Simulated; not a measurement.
## Zr(0001) with 2 thermally displaced layers, 2x2: scattering by thermal displacements

Wanted: the phonon-limited resistivity of Zr at 800 K by the Landauer route.

Main program and level: unnamed code; plane-wave DFT, PBE, PAW files; ballistic transport by layer matching (Landauer), zero bias; PAW set soft_1.

### Step 1. Set-up

The cell holds 48 atoms: 48 Zr. Cell: a = 6.464 Å, b = 6.464 Å, c = 30.882 Å, α = 90.0°, β = 90.0°, γ = 120.0°. It derives from Zr. Regions: lead, 40 atoms (40 Zr); scattering region, 8 atoms (8 Zr). The structure is stacked along c, and the current runs across the ab planes.

### Step 2. With 2 displaced layers

Each atom of 2 layers is moved at random, by amounts drawn from a normal law 0.123 Å wide in each direction from the Debye model (291 K) at 800 K. The layers about the cell's end stay perfect and serve as the lead. Disorder leaves little or no symmetry, which makes such runs dear. Energies from -0.05 to 0.05 eV in steps of 0.05 eV are too few for the program's thermal sum, so it prints no conductance; for a metal the transmission near the Fermi level serves, at a fraction of the cost.

The input, input.yaml:

```yaml
crystal:
  lattice:
    - [6.464, 0.0, 0.0]
    - [-3.232, 5.5979882101, 0.0]
    - [0.0, 0.0, 30.882]
  atoms:
    - { symbol: Zr, position: [0.1666666667, 0.3333333333, 0.0416666667] }
    - { symbol: Zr, position: [0.1666666667, 0.8333333333, 0.0416666667] }
    - { symbol: Zr, position: [0.6666666667, 0.3333333333, 0.0416666667] }
    - { symbol: Zr, position: [0.6666666667, 0.8333333333, 0.0416666667] }
    - { symbol: Zr, position: [0.3333333333, 0.1666666667, 0.125] }
    - { symbol: Zr, position: [0.3333333333, 0.6666666667, 0.125] }
    - { symbol: Zr, position: [0.8333333333, 0.1666666667, 0.125] }
    - { symbol: Zr, position: [0.8333333333, 0.6666666667, 0.125] }
    - { symbol: Zr, position: [0.1666666667, 0.3333333333, 0.2083333333] }
    - { symbol: Zr, position: [0.1666666667, 0.8333333333, 0.2083333333] }
    - { symbol: Zr, position: [0.6666666667, 0.3333333333, 0.2083333333] }
    - { symbol: Zr, position: [0.6666666667, 0.8333333333, 0.2083333333] }
    - { symbol: Zr, position: [0.3333333333, 0.1666666667, 0.2916666667] }
    - { symbol: Zr, position: [0.3333333333, 0.6666666667, 0.2916666667] }
    - { symbol: Zr, position: [0.8333333333, 0.1666666667, 0.2916666667] }
    - { symbol: Zr, position: [0.8333333333, 0.6666666667, 0.2916666667] }
    - { symbol: Zr, position: [0.1666666667, 0.3333333333, 0.375] }
    - { symbol: Zr, position: [0.1666666667, 0.8333333333, 0.375] }
    - { symbol: Zr, position: [0.6666666667, 0.3333333333, 0.375] }
    - { symbol: Zr, position: [0.6666666667, 0.8333333333, 0.375] }
    - { symbol: Zr, position: [0.3342743791, 0.1637643171, 0.4608838264] }
    - { symbol: Zr, position: [0.3294448879, 0.6548979874, 0.4597733912] }
    - { symbol: Zr, position: [0.8685477457, 0.1874740763, 0.4555306969] }
    - { symbol: Zr, position: [0.8024099621, 0.6529732998, 0.4584979147] }
    - { symbol: Zr, position: [0.1200257689, 0.328526471, 0.536704807] }
    - { symbol: Zr, position: [0.1467554006, 0.82137594, 0.5404069964] }
    - { symbol: Zr, position: [0.6859506345, 0.3562373971, 0.5411547754] }
    - { symbol: Zr, position: [0.6853586639, 0.8187189776, 0.543066561] }
    - { symbol: Zr, position: [0.3333333333, 0.1666666667, 0.625] }
    - { symbol: Zr, position: [0.3333333333, 0.6666666667, 0.625] }
    - { symbol: Zr, position: [0.8333333333, 0.1666666667, 0.625] }
    - { symbol: Zr, position: [0.8333333333, 0.6666666667, 0.625] }
    - { symbol: Zr, position: [0.1666666667, 0.3333333333, 0.7083333333] }
    - { symbol: Zr, position: [0.1666666667, 0.8333333333, 0.7083333333] }
    - { symbol: Zr, position: [0.6666666667, 0.3333333333, 0.7083333333] }
    - { symbol: Zr, position: [0.6666666667, 0.8333333333, 0.7083333333] }
    - { symbol: Zr, position: [0.3333333333, 0.1666666667, 0.7916666667] }
    - { symbol: Zr, position: [0.3333333333, 0.6666666667, 0.7916666667] }
    - { symbol: Zr, position: [0.8333333333, 0.1666666667, 0.7916666667] }
    - { symbol: Zr, position: [0.8333333333, 0.6666666667, 0.7916666667] }
    - { symbol: Zr, position: [0.1666666667, 0.3333333333, 0.875] }
    - { symbol: Zr, position: [0.1666666667, 0.8333333333, 0.875] }
    - { symbol: Zr, position: [0.6666666667, 0.3333333333, 0.875] }
    - { symbol: Zr, position: [0.6666666667, 0.8333333333, 0.875] }
    - { symbol: Zr, position: [0.3333333333, 0.1666666667, 0.9583333333] }
    - { symbol: Zr, position: [0.3333333333, 0.6666666667, 0.9583333333] }
    - { symbol: Zr, position: [0.8333333333, 0.1666666667, 0.9583333333] }
    - { symbol: Zr, position: [0.8333333333, 0.6666666667, 0.9583333333] }
kpoints:
  mp_grid: { grid: [4, 4, 1] }
hamiltonian:
  xc: pbe
  pseudopotentials: { kind: paw, paw: { folder: soft_1 } }
scf:
  occupations: { method: fermi_dirac, width: 0.1 }
output:
  transmission: { leads: [[0, 8]], kmesh: [8, 8], e_range: [-0.05, 0.05], de: 0.05 }
  write_potential: true
  write_density: true
  volumetric_format: npy
  elf: true
```

Run with:

```
> dft run input.yaml --threads 4 --pin off --max-ram 15360MiB --backend cpu --events-out ev --progress --plain --runs-dir out
```

Numbers of over 12 decimals in the logs are rounded to 6 here.

Output:

```text
Engine: dft, aarch64-unknown-linux-gnu
Pseudopotentials: kind: paw
Pseudopotential: Zr, paw, valence charge 12, recommended cutoff 420 eV (normal), soft_1/Zr.paw
Functional definition: PBE
  parameter kappa = 0.804
  parameter beta = 0.066725
  exchange = pbe_x(kappa = kappa, mu = beta*pi^2/3)
  correlation = pbe_c(beta = beta)
Crystal: 48 atoms, lattice volume = 1117.477 Å³
Basis set: ecut = 420 eV, 21835 PW (Γ)
Bands: 346, of which v1, the nominal top of the filled ones, is band 288 counted from 1 (287 counted from 0)
Symmetry: 1 space group operations
Space group: P1 (ITA 1), of the structure as read, at distance tolerance 1.0e-4 Å
k-points: 10 of 16 (time reversal used)
Non-local potential: Zr, projectors of the file, l = 0: 3, l = 1: 2, l = 2: 2, l = 3: 1
PAW form: soft (Blöchl's): semilocal exchange-correlation on the pseudo side does not see the compensation charge
PAW one-centre angular grid: Zr, 590 points (default); XC on 64 Gauss nodes
Initial density: superposition of atomic densities (chi_scale 0.1, normalization cell)
Initial wavefunctions: pseudopotential atomic-orbital guess
Functional: x = pbe(κ = 0.804, μ = 0.219515), c = pbe(β = 0.066725)
SCF iter   1: F=—  HF=-200829.671071 eV  |F-HF|=—  |Δ(HF+E_count)|=         —  Δρ=2.95e-2  dr2=2.29e1  ethr=3.10e-3  ⟨swp⟩=5.5  Hψ=13253  notcnv=0
preconditioner: auto → Kerker (q_TF=auto, 2.443 Å⁻¹)  [metal: Δε(μ)=0.005 eV  Ē_g=2.597 eV  σ=0.100 eV  W_gap=0.01  n_scr=294 (ndim 8)  ℏωp=15.4 eV  f_vac=0.000  D(μ)=46.00/eV (n_scr^D=380)]
SCF iter   2: F=—  HF=-200826.483987 eV  |F-HF|=—  |Δ(HF+E_count)|=    3.19e0  Δρ=1.77e-2  dr2=4.81e0  ethr=3.10e-3  ⟨swp⟩=2.0  Hψ=4202  notcnv=0
SCF iter   3: F=—  HF=-200825.210776 eV  |F-HF|=—  |Δ(HF+E_count)|=    1.27e0  Δρ=5.40e-3  dr2=7.96e-1  ethr=8.35e-4  ⟨swp⟩=2.4  Hψ=5036  notcnv=0
SCF iter   4: F=—  HF=-200825.135645 eV  |F-HF|=—  |Δ(HF+E_count)|=   7.51e-2  Δρ=1.10e-3  dr2=5.63e-2  ethr=1.38e-4  ⟨swp⟩=2.7  Hψ=5304  notcnv=0
SCF iter   5: F=—  HF=-200825.132942 eV  |F-HF|=—  |Δ(HF+E_count)|=   2.70e-3  Δρ=3.86e-4  dr2=5.41e-3  ethr=9.78e-6  ⟨swp⟩=2.0  Hψ=5919  notcnv=0
SCF iter   6: F=—  HF=-200825.132514 eV  |F-HF|=—  |Δ(HF+E_count)|=   4.28e-4  Δρ=1.16e-4  dr2=2.39e-4  ethr=9.40e-7  ⟨swp⟩=2.1  Hψ=6249  notcnv=0
SCF iter   7: F=—  HF=-200825.132500 eV  |F-HF|=—  |Δ(HF+E_count)|=   1.39e-5  Δρ=3.85e-5  dr2=7.32e-5  ethr=4.16e-8  ⟨swp⟩=2.2  Hψ=5264  notcnv=0
SCF iter   8: F=—  HF=-200825.132619 eV  |F-HF|=—  |Δ(HF+E_count)|=   1.19e-4  Δρ=1.18e-5  dr2=4.94e-6  ethr=1.27e-8  ⟨swp⟩=2.0  Hψ=4230  notcnv=0
SCF iter   9: F=—  HF=-200825.132619 eV  |F-HF|=—  |Δ(HF+E_count)|=   2.64e-8  Δρ=3.02e-6  dr2=4.26e-7  ethr=8.57e-10  ⟨swp⟩=2.4  Hψ=6210  notcnv=0
SCF iter  10: F=—  HF=-200825.132619 eV  |F-HF|=—  |Δ(HF+E_count)|=   9.26e-9  Δρ=1.67e-6  dr2=2.02e-7  ethr=1.74e-11  ⟨swp⟩=9.8  Hψ=9108  notcnv=0
SCF iter  11: F=-200825.132619 eV  HF=-200825.132619 eV  |F-HF|=1.24e-8  |Δ(HF+E_count)|=   1.20e-8  Δρ=4.16e-7  dr2=1.38e-8  ethr=1.74e-11  ⟨swp⟩=2.0  Hψ=6361  notcnv=0
SCF 1 converged in 11 iterations: F = -200825.132619 eV  dr2 = 1.38e-8
  greatest PAW one-centre occupation: 0.997 electrons in one spin orbital (limit 2), on the Zr atom at site 24 (counted from 0), in its partial waves of l = 0
transmission: 168 of 1666 steps passed
transmission: 342 of 1666 steps passed
[...]
transmission: 1666 of 1666 steps passed
SCF converged after 11 iterations
Free energy (F): -200825.132619 eV
Harris-Foulkes:  -200825.132619 eV  (|F-HF|=1.24e-8)
Internal energy: -200823.363290 eV  (E = F + TS)
E sigma→0 (E₀):  -200824.247954 eV
Entropy (-TS):   -1.769329 eV (-36.861 meV/atom)
Fermi energy:    13.945986 eV
--- Per-component energies (eV) ---
  E_band       = -4664.276955
  E_kinetic    = 15155.893875
  E_local      = -29121.336044  (includes V_loc(G=0)·N_el)
  E_nonlocal   = 3605.959300
  E_hartree    = 9492.224934
  E_xc         = -7418.124274
  E_vxc        = -8765.105311  (∫ρ·V_xc dr)
  E_paw        = -142267.068070  (= ΣΔE_a)
  E_vpaw       = -4524.138627  (= ΣTr[D̂ρ^β])
  E_aug_tail   = -0.001206  (compensation charges beyond the density's cutoff)
  E_ewald      = -50270.911805
  E_smearing   = -1.769329  (= −TS)
  E_closure    = 0.000000  (closes the sum)
  Σ components = -200825.132619   (vs F -200825.132619, Δ=0.00e0)
--- Band table (eV; the first three rows and the last of 10) ---
  k-point 0: bands = [... 284 lower, 14.5159, 14.5581, 14.5851, 14.6266, 14.6392, 14.6473, 14.6580, 14.6610, ... 54 higher]
  k-point 1: bands = [... 284 lower, 14.1135, 14.1266, 14.1388, 14.1526, 14.1859, 14.2069, 14.2094, 14.2798, ... 54 higher]
  k-point 2: bands = [... 284 lower, 13.5847, 13.5904, 13.6650, 13.7129, 13.8125, 13.8500, 13.8858, 13.8964, ... 54 higher]
  k-point 9: bands = [... 284 lower, 13.5775, 13.5945, 13.6464, 13.7092, 13.8466, 13.8577, 13.8963, 13.9025, ... 54 higher]
--- Transmission ---
  basis      : 313 plane waves across, 49 finite elements along
  points     : 34, standing for a mesh of 8 x 8
  energies   : 3 from -0.050000 to 0.050000 eV about the Fermi level, 0.050000 eV apart; the leads are filled to 0.000000 eV, and channels, transmission and decay are at 0.000000 eV
  crystal 0  : Zr8, at the sites [0, 8], period 5.1470 Å, over 25.74 Å; its Hamiltonian steps by up to 18.7 meV
    offset         : up to 0.0000 Å between an atom of the period and one for which it stands
    channels       : 2.625000e0 a spin
    conductance    : none, the energies end too early or step too widely for 300 K: set another output.transmission.e_range or a lower de, or, where they end at an eighth of basis.ecutwfc, a higher one
    slowest decay  : 0.0512 /Å at (0.0000, 0.0000)
  junction   : crystal 0 to crystal 0, 0.70 to 26.43 Å
    transmission   : 1.767089e0 a spin
    conductance    : none, the energies end too early or step too widely for 300 K: set another output.transmission.e_range or a lower de, or, where they end at an eighth of basis.ecutwfc, a higher one
```

Run time: 17 min. Hardware: 4 threads of Arm Neoverse V1, shared host; peak memory 7.3 GiB.

Reading the cycles: dr2 is the Hartree energy of the density residual (eV), the measure of convergence; HF is the Harris–Foulkes estimate of the energy, which meets the free energy F at convergence.

Numbers from this step:

- free energy: -200825.1326 eV
- energy at zero smearing: -200824.2480 eV
- Fermi energy: 13.95 eV
- cell area: 36.19 Å²
- transmission per spin nearest the Fermi level: 1.767
- open channels per spin nearest the Fermi level: 2.625
- step of the lead's potential: 18.7 meV

Per spin. The transmission, zone mean by energy, zero at the Fermi level:

```csv
energy (eV),"transmission, zone mean"
-0.0500,2.00
0.0000,1.77
0.0500,1.90
```

Per spin. Open channels, zone mean, lead against energy, zero at the Fermi level:

```csv
energy (eV),"open channels, zone mean, lead"
-0.0500,2.81
0.0000,2.62
0.0500,2.84
```

Transmission over k1 and k2. At 0.0000 eV from the Fermi level.

Ten even steps from '_' (0.00) to '@' (3.29):
```
==@@@@%%@@::::::
--**++++++##::..
--++++++++++**::
##%%++==__==++%%
--::**++++++++++
--..::##++++++**
==::::::@@%%@@@@
%%==----##----==
```
Columns: k1 (b1) from -0.5 to 0.375; rows upwards: k2 (b2) from -0.5 to 0.375.

Open channels over k1 and k2. At 0.0000 eV from the Fermi level.

Ten even steps from '0' (0.00) to '9' (4.00):
```
59999555
59555955
59555595
99550559
55955559
55595559
55559999
95559555
```
Columns: k1 (b1) from -0.5 to 0.375; rows upwards: k2 (b2) from -0.5 to 0.375.

ELF in the ca plane at fractional y = 0.164, with atoms of Zr within 0.2 Å of it. It is the smooth field of the valence electrons, not physical close to the nuclei.

Ten even steps from '0' (0.14) to '9' (0.76), each cell a mean:
```
21158730221011202899511011102203785012110122
41598982255556416967931321245228989514655563
52792594278888527946942676787249529725888873
41697893256566514999712676676239879614666663
30168840132112310365202322223104886112211222
12112101200210121000022100001210120121012102
13321124201441024211343001100342112331034202
13310023201330023100122001100332001331023102
11024310210100120134201100001211341012001012
31389961243223411699830343233116998213422342
41695794268777623964971477664149759615877773
51793694278878624964971477764149639725887873
31389971244334421799830455443017998314533442
21035510110110220145201211012101553012111012
13210013201320133100132001101321001231023102
14421134201441034100242024300342112431034202
12100002200220010122111024411210000121012002
```
Columns run along c (16.0 Å, from fractional 0.24 to 0.76 of the cell), rows up along a (6.5 Å). Atoms in or near the plane, at fractional coordinates: Zr at (0.29, 0.33), Zr at (0.29, 0.83), Zr at (0.46, 0.33), Zr at (0.46, 0.87), Zr at (0.62, 0.33), Zr at (0.62, 0.83).

Valence density in the ca plane at fractional y = 0.164, with atoms of Zr within 0.2 Å of it. It is the smooth field of the valence electrons, not physical close to the nuclei.

Ten even steps from '0' (0.1 e/Å³) to '9' (4.1 e/Å³), each cell a mean:
```
00013210000000001355200000000001231000000000
00169840000000002799510000000004896100000000
00389961000000002899510000000016998300000000
00269941000000001576300000000014996200000000
00024410000000000121000000000001442000000000
00000000000000000000000000000000000000000000
00000000000110000000000000000000000000011000
00000000000110000000000000000000000000001000
00001100000000000011000000000000110000000000
00136520000000000256410000000002563100000000
00279951000000001599820000000015997200000000
00289961000000001699820000000016998200000000
00147630000000000367410000000003674100000000
00012100000000000011100000000000121000000000
00000000000110000000000000000000000000001000
00000000000110000000000001100000000000011000
00000000000000000010000011100000000000000000
```
Columns run along c (16.0 Å, from fractional 0.24 to 0.76 of the cell), rows up along a (6.5 Å). Atoms in or near the plane, at fractional coordinates: Zr at (0.29, 0.33), Zr at (0.29, 0.83), Zr at (0.46, 0.33), Zr at (0.46, 0.87), Zr at (0.62, 0.33), Zr at (0.62, 0.83).

Electrostatic potential energy in the ca plane at fractional y = 0.164, with atoms of Zr within 0.2 Å of it. With pseudopotentials it is smooth inside the atoms' cores, unlike the true potential.

Ten even steps from '0' (-45 eV) to '9' (16 eV), each cell a mean:
```
99864478999999997422589987889987446899999999
98520037999999985100279999999973002689999999
98400026999999984000279999999962000489999999
98510037999999996211489999999973001589999999
99753368999999998656799999999986335799999999
99987889998778999989999998899998878999887899
99999999997668999999999988889999999999876789
99999999998778999999999988889999999999876789
99876789998889999866789999999998767899988899
99731258999999998521379999999985213799999999
98510027999999997200048999999962001589999999
98400026999999997200048999999962000489999999
99631148999999998411369999999974113699999999
99875679999889999866789999999997657899988899
99999999998778999998999988899999989999877799
99999999997668999999999876689999999999866789
99988899998778999877899876689999888999877899
```
Columns run along c (16.0 Å, from fractional 0.24 to 0.76 of the cell; values clipped at the 3rd and 97th percentile), rows up along a (6.5 Å). Atoms in or near the plane, at fractional coordinates: Zr at (0.29, 0.33), Zr at (0.29, 0.83), Zr at (0.46, 0.33), Zr at (0.46, 0.87), Zr at (0.62, 0.33), Zr at (0.62, 0.83).

Over the solved energies the transmission per spin lies between 1.77 and 2.00, out of 2.76 channels of the lead on average (up to 2.84).

(Continued in part 2 of 2.)

[Logs are printed without paths, hosts, clocks, repeated set-up lines and the standing remarks that a program may print on its own settings, such as how far it seeks lower states.]

[Hosts, paths, dates, database ids (printed as entryN), source tags and the programs' standing remarks are cut or masked in the printed files.]
